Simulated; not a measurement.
# linear P chain: one chain at several levels of theory, part 2 of 2

Aim: how far do the period, the moment and the conductance of the linear P chain depend on the functional, the datasets and spin-orbit coupling, and at what cost?

DFT PBE, plane waves, PAW; relaxation of a chain's period (the session's first sound run).

So far, conductance of the lead as this run defines it (G₀): 3.00 in steps 3, 5, 7 and 9.

## 12. The relaxed wire

This step: DFT PBE, plane waves, PAW; relaxation of a chain's period.

No moment formed, so a run without spin should agree; this checks it and saves time.

The input, input.yaml:

```yaml
crystal:
  lattice:
    - [7.5, 0.0, 0.0]
    - [0.0, 7.5, 0.0]
    - [0.0, 0.0, 1.9902]
  atoms:
    - { symbol: P, position: [0.5, 0.5, 0.0] }
kpoints:
  mp_grid: { grid: [1, 1, 41] }
scf:
  occupations: { method: fermi_dirac, width: 0.05 }
hamiltonian:
  xc: pbe
relax:
  cell: { fix: [a, b, alpha, beta, gamma] }
  max_steps: 60
```

On the command line:

```console
$ dft run input.yaml --threads 4 --pin off --max-ram 8192MiB --backend cpu --events-out ev --progress --plain --runs-dir out
```

Wall time 2.1 s (4 threads of Arm Neoverse V2, shared host); peak memory 0.32 GiB; 5.8 s of CPU time.

The cell's length comes to 2.100 Å, -0.0 % against the first run, with spin left out.

## 13. Comparing the runs

Times are for 4 threads of Arm Neoverse V2, shared host. Results by setting:

```csv
no.,level,cell length along the wire (Å),time,memory (GiB)
1,PBE,2.100,4 s,0.33
2,RPBE,2.108,4 s,0.34
3,PBEsol,2.091,3.6 s,0.33
4,LDA,2.082,3.2 s,0.31
5,"PBE, NC files",2.101,4.7 s,0.38
6,"PBE, no spin",2.100,2.1 s,0.32
```

## 14. Two-component spinors

This step: DFT PBE, plane waves, fully relativistic PAW; channels of a perfect chain with spin-orbit coupling.

Spin-orbit coupling mixes the spins and splits bands that cross or touch without it, so it can open or close channels. Fully relativistic datasets take the place of the scalar ones. The window is narrow, since spinor matrices are twice as large.

The input, input.yaml:

```yaml
crystal:
  lattice:
    - [7.5, 0.0, 0.0]
    - [0.0, 7.5, 0.0]
    - [0.0, 0.0, 2.0999602218]
  atoms:
    - { symbol: P, position: [0.5, 0.5, 0.0] }
kpoints:
  mp_grid: { grid: [1, 1, 39] }
  band_path: { path: ["Γ", Z], npoints: 60 }
scf:
  occupations: { method: fermi_dirac, width: 0.05 }
hamiltonian:
  xc: pbe
  pseudopotentials: { kind: paw_fr }
output:
  transmission:
    e_range: [-0.42, 0.42]
    de: 0.035
    kmesh: [1, 1]
    reduced_basis: false
    leads: [[0, 0]]
magnetization:
  noncollinear: true
  spin_orbit: true
```

Elapsed: 2.9 min, on 4 threads; peak memory 5 GiB.

Numbers from this step:

* energy at zero smearing: -754.5177 eV
* channels at the energy nearest the Fermi level, both spins: 6

The open channels of the lead, both spins stays at 6 for energy from -0.42 to 0.42 eV.

The slowest values at each energy, most degenerate partners merged, listed up to 1.5 1/Å. Im kz of the slowest decaying states against energy, zero at the Fermi level:

```csv
energy (eV),decay 1 (Å⁻¹),decay 2 (Å⁻¹),decay 3 (Å⁻¹),decay 4 (Å⁻¹)
-0.420,1.06,1.25,1.35,1.42
-0.385,1.06,1.24,1.34,1.41
-0.350,1.05,1.24,1.34,1.41
-0.315,1.05,1.24,1.34,1.41
-0.280,1.04,1.23,1.33,1.40
-0.245,1.04,1.23,1.33,1.40
-0.210,1.04,1.22,1.33,1.40
-0.175,1.03,1.22,1.32,1.39
-0.140,1.03,1.22,1.32,1.39
-0.105,1.02,1.21,1.32,1.39
-0.070,1.02,1.21,1.31,1.38
-0.035,1.01,1.21,1.31,1.38
0.000,1.01,1.20,1.31,1.38
0.035,1.00,1.20,1.30,1.37
0.070,0.999,1.19,1.30,1.37
0.105,0.994,1.19,1.30,1.37
0.140,0.990,1.19,1.29,1.36
0.175,0.985,1.18,1.29,1.36
0.210,0.980,1.18,1.28,1.36
0.245,0.976,1.17,1.28,1.35
0.280,0.971,1.17,1.28,1.35
0.315,0.966,1.17,1.27,1.35
0.350,0.961,1.16,1.27,1.34
0.385,0.956,1.16,1.27,1.34
0.420,0.952,1.15,1.26,1.34
```

Electronic bands along the path, in eV, zero at the Fermi level:

```csv
point,band 3,band 4,band 5,band 6,band 7,band 8,band 9,band 10
Γ,-2.76,-2.76,-2.73,-2.73,3.76,3.76,5.46,5.46
halfway,-0.87,-0.87,-0.84,-0.84,3.49,3.49,6.32,6.32
Z,-4.09,-4.09,3.44,3.44,3.49,3.49,6.86,6.86
```

At the computed energy nearest the Fermi level there are 6 spinor channels, and the thermal average gives 3.00 G₀.

## 15. The same system on other settings

This step: DFT PBE, plane waves, PAW; channels and complex bands of a perfect chain; changed: output.transmission.bias = [0.5], scf.max_iter = 100.

The input of the run on the perfect lead (PBE) is made doubtful on purpose. The ELF is not written this time.

input.yaml, the sections that differ from step 14:

```yaml
scf:
  occupations: { method: fermi_dirac, width: 0.05 }
  max_iter: 100
hamiltonian:
  xc: pbe
output:
  transmission:
    e_range: [-2, 2]
    de: 0.035
    kmesh: [1, 1]
    reduced_basis: true
    leads: [[0, 0]]
    bias: [0.5]
  dos: { projected: true, e_range: [-6, 4] }
  write_potential: true
  write_density: true
  volumetric_format: npy
# crystal, kpoints: as in step 14
# magnetization: removed
```

Elapsed: 0.01 s, on 4 threads; peak memory 0.06 GiB.

The input was rejected at the start.

The program's message: “Error: YAML parse error: error: line 23 column 5: unknown field `bias`, expected one of leads, temperature, e_range, de, kmesh, mesh_tolerance, kpoints, reduced_basis”

The change that led to it: output.transmission.bias = [0.5].

## 16. Summary of results

| Property | Result |
| --- | --- |
| cell length, PBE | 2.100 Å |
| cell length, RPBE | 2.108 Å |
| cell length, PBEsol | 2.091 Å |
| cell length, LDA | 2.082 Å |
| cell length, PBE, NC files | 2.101 Å |
| cell length, PBE, no spin | 2.100 Å |
| conductance, PBE | 3.00 G₀ |
| conductance, RPBE | 3.00 G₀ |
| conductance, PBEsol | 3.00 G₀ |
| conductance, LDA | 3.00 G₀ |
| conductance, with spin-orbit coupling | 3.00 G₀ |

What this shows: Under PBE the cell's length is 2.10 Å, no moment survives, and it is a metal with 3 channels a spin next to the Fermi level, 3.00 G₀ at 300 K. The cell's length spans 1.3 % over the functionals, shortest under LDA and longest under RPBE. A perfect wire passes every open channel, so the conductance counts half a G₀ for each forward-moving state at the Fermi level, spin by spin. Transport is coherent and elastic here: the atoms are frozen, so scattering by vibrations plays no part. The lead's cell of one atom keeps the chain straight and evenly spaced; a zigzag or dimerised form may lie lower.

[Logs are printed without paths, hosts, clocks, repeated set-up lines and the standing remarks that a program may print on its own settings, such as how far it seeks lower states.]

[Hosts, paths, dates, database ids (printed as entryN), source tags and the programs' standing remarks are cut or masked in the printed files.]
